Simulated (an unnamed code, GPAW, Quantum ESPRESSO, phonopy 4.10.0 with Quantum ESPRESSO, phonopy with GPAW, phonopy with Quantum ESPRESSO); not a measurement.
# NaV (Pm-3m): modes at Γ in several programs, part 2 of 2

Is this structure of NaV (Pm-3m) stable at the zone centre, and do the programs agree?

unnamed code; DFT PBE, scalar-relativistic, plane waves, PAW (first level; the others are named where they enter).

So far, highest optical zone-centre mode (no LO-TO term) (cm⁻¹): step 6 (linear response in the unnamed code, PBE) 255; step 9 (from forces to phonons, GPAW PBE (own cell)) 253.

The structure was built from a prototype and need not be the compound's stable phase.

### Step 11. The level's own cell, Quantum ESPRESSO PBE (continued)

Relaxation path:

| step | energy less that of the first step (eV) | volume (Å³) |
| --- | --- | --- |
| 1 | 0.0000 | 38.26 |
| 2 | -0.0001 | 38.30 |
| 3 | -0.0005 | 38.66 |
| 4 | -0.0005 | 38.61 |

| conventional cell, symmetrised | before | after | change |
| --- | --- | --- | --- |
| a (Å) | 3.370 | 3.380 | +0.3 % |
| b (Å) | 3.370 | 3.380 | +0.3 % |
| c (Å) | 3.370 | 3.380 | +0.3 % |
| volume (Å³/atom) | 19.13 | 19.30 | +0.9 % |

The relaxed structure:

```xyz
2
Lattice="3.3798 0.0000 0.0000 0.0000 3.3798 0.0000 0.0000 0.0000 3.3798" Properties=species:S:1:pos:R:3 pbc="T T T"
Na    0.0000    0.0000    0.0000
V     1.6899    1.6899    1.6899
```

Numbers from this step:

```yaml
volume_per_atom: 19.30 Å³
```

Its volume is 0.9 % above that of the first level. The cutoff is raised for this step, since the stress converges more slowly than the forces and a low one would shrink the cell.

### Step 12. Forces on displaced atoms, Quantum ESPRESSO PBE (own cell)

File forces.py:

```python
import os
import numpy as np
from ase.io import read, write
from ase.calculators.espresso import Espresso, EspressoProfile
from glob import glob

def calculator(label):
    return Espresso(profile=EspressoProfile(command='mpirun -n 2 pw.x -nk 2', pseudo_dir=os.path.abspath('pseudo')), directory=label,
                    pseudopotentials={'Na': 'Na.upf', 'V': 'V.upf'}, kpts=(12, 12, 12),
                    input_data=dict(ecutwfc=45.0, ecutrho=270.0, occupations='smearing', smearing='fd', degauss=0.00735, conv_thr=1e-10,
                                    mixing_beta=0.7, electron_maxstep=200, tprnfor=True, tstress=False))

forces = []
for name in sorted(glob('POSCAR-*')):
    atoms = read(name, format='vasp')
    atoms.calc = calculator(name.replace('POSCAR', 'disp'))
    forces.append(atoms.get_forces())
    print(name, 'energy', round(atoms.get_potential_energy(), 6), 'eV  largest force', round(float(abs(forces[-1]).max()), 5), 'eV/A', flush=True)
np.save('forces.npy', np.array(forces))
```

File POSCAR:

```
Na V 
 1.0000000000000000
     3.3797814000000002    0.0000000000000000    0.0000000000000000
     0.0000000000000000    3.3797814000000002    0.0000000000000000
     0.0000000000000000    0.0000000000000000    3.3797814000000002
 Na  V  
   1   1
Direct
  0.0000000000000000  0.0000000000000000  0.0000000000000000
  0.5000000000000000  0.5000000000000000  0.5000000000000000
```

File displace.py:

```python
import phonopy
from phonopy.interface.calculator import read_crystal_structure, write_supercells_with_displacements

cell, info = read_crystal_structure('POSCAR', interface_mode='vasp')
ph = phonopy.Phonopy(cell, supercell_matrix=[1, 1, 1], primitive_matrix='P')
ph.generate_displacements(distance=0.01)
write_supercells_with_displacements('vasp', ph.supercell, ph.supercells_with_displacements)
ph.save('phonopy_disp.yaml')
print(len(ph.supercells_with_displacements), 'displaced supercells of', len(ph.supercell), 'atoms')
```

On the command line:

```bash
> python displace.py
> python forces.py
```

Hardware: 2 MPI ranks of Arm Neoverse V2, shared host.

The largest force component is 0.037 eV/Å. The forces are taken at 45 Ry, well under the cutoff of the relaxation, so they carry a larger basis error.

### Step 13. From forces to phonons, Quantum ESPRESSO PBE (own cell)

File phonons.py:

```python
import numpy as np
import phonopy

ph = phonopy.load('phonopy_disp.yaml', produce_fc=False, is_nac=False)
f = np.load('forces.npy')
ph.forces = f - f.mean(axis=1, keepdims=True)
ph.produce_force_constants()
ph.symmetrize_force_constants()
ph.run_qpoints([[0, 0, 0]])
print('THz', np.round(ph.qpoints.frequencies[0], 3))
ph.set_irreps([0, 0, 0], degeneracy_tolerance=0.05)
ph.show_irreps()
```

On the command line:

```bash
> python phonons.py
```

Numbers from this step:

```
highest optical zone-centre mode (no LO-TO term) : 253.4 cm⁻¹
lowest optical zone-centre mode                  : 253.4 cm⁻¹
```

No LO-TO term; unit eigenvectors of the mass-weighted matrix. The modes at Γ (shares of kinetic energy by element, %):

| mode | frequency (cm⁻¹) | symmetry | Na % | V % |
| --- | --- | --- | --- | --- |
| 1 | 0.0 | T1u | 31 | 69 |
| 2 | 0.0 | T1u | 31 | 69 |
| 3 | 0.0 | T1u | 31 | 69 |
| 4 | 253.4 | T1u | 69 | 31 |
| 5 | 253.4 | T1u | 69 | 31 |
| 6 | 253.4 | T1u | 69 | 31 |

The highest optical mode goes from 255.2 cm⁻¹ in the first level to 253.4 cm⁻¹, in a cell 0.9 % larger.

### Step 14. The two compared: unnamed-code PBE and Quantum ESPRESSO PBE GBRV ultrasoft 45 (own cell)

Modes are paired by rank here, not by symmetry.

Numbers from this step:

| Item | Value |
| --- | --- |
| root-mean-square difference | 1.77 cm⁻¹ |
| largest difference | 1.77 cm⁻¹ |

Mode numbers are those of the first run; the acoustic modes at Γ are left out. Frequencies side by side, by row:

| q (reciprocal lattice) | mode | unnamed-code PBE (cm⁻¹) | Quantum ESPRESSO PBE GBRV ultrasoft 45 (own cell) (cm⁻¹) |
| --- | --- | --- | --- |
| 0 0 0 | 4 | 255.2 | 253.4 |
| 0 0 0 | 5 | 255.2 | 253.4 |
| 0 0 0 | 6 | 255.2 | 253.4 |

The largest difference on the solved modes is 1.77 cm⁻¹, 0.69 % of the first level's highest frequency.

### Step 15. The ladder

Results are set side by side.

Optical modes at the zone centre, no LO-TO term. Levels:

| level | volume (Å³/atom) | highest (cm⁻¹) | median (cm⁻¹) | lowest optical (cm⁻¹) | imaginary modes | CPU time (s) |
| --- | --- | --- | --- | --- | --- | --- |
| unnamed-code PBE | 19.13 | 255.2 | 255.2 | 255.2 | 0 | 25.7 |
| GPAW PBE 400 (own cell) | 19.28 | 253.1 | 253.1 | 253.1 | 0 | – |
| Quantum ESPRESSO PBE GBRV ultrasoft 45 (own cell) | 19.3 | 253.4 | 253.4 | 253.4 | 0 | – |

The highest mode spans 253.1 to 255.2 cm⁻¹ over the rows.

### Step 16. Outcome

| Item | Value |
| --- | --- |
| space group after relaxation | Pm-3m |
| volume per atom | 19.1 Å³ |
| highest and lowest optical mode, unnamed-code PBE | 255 and 255 cm⁻¹ |
| highest and lowest optical mode, GPAW PBE 400 (own cell) | 253 and 253 cm⁻¹ |
| highest and lowest optical mode, Quantum ESPRESSO PBE GBRV ultrasoft 45 (own cell) | 253 and 253 cm⁻¹ |
| highest optical zone-centre mode (no LO-TO term) (first level) | 255.2 cm⁻¹ |

With unnamed-code PBE the optical modes of NaV at the zone centre lie at 255 cm⁻¹, so it is stable at Γ. Each in its own relaxed cell, Quantum ESPRESSO PBE GBRV ultrasoft 45 misses unnamed-code PBE by 0.69 %, and GPAW PBE 400, the farthest, misses it by 0.81 % of its highest frequency (root mean square). GPAW PBE 400 (own cell) and Quantum ESPRESSO PBE GBRV ultrasoft 45 (own cell) stand 0.12 % apart by the same measure, nearer to each other than either is to the first; both take finite shifts, while the first is linear response. Where modes are paired by rank, a crossing of modes can hide larger changes than these shares show. No row of the table has an imaginary mode at the zone centre; other wavevectors were not solved. These are harmonic frequencies at zero temperature: anharmonic shifts and linewidths and thermal expansion are left out. In a metal the frequencies hang on the k mesh and the smearing, most of all near Kohn anomalies. The runs are without spin polarisation, although the cell has an odd electron count or an open d or f shell, so a magnetic state was not tested. The structure is a hypothetical one, built on a prototype. The electrons are smeared by 0.1 eV in the forces, which acts like an electron temperature; in a metal or semimetal, modes can move by several per cent with it and with the k mesh.

[Host names and launcher messages were left out of these logs when they were recorded.]

[Logs are printed without paths, hosts, clocks, repeated set-up lines and the standing remarks that a program may print on its own settings, such as how far it seeks lower states.]

[Hosts, paths, dates, database ids (printed as entryN), source tags and the programs' standing remarks are cut or masked in the printed files.]

[This study's Quantum ESPRESSO runs used version 7.5.]
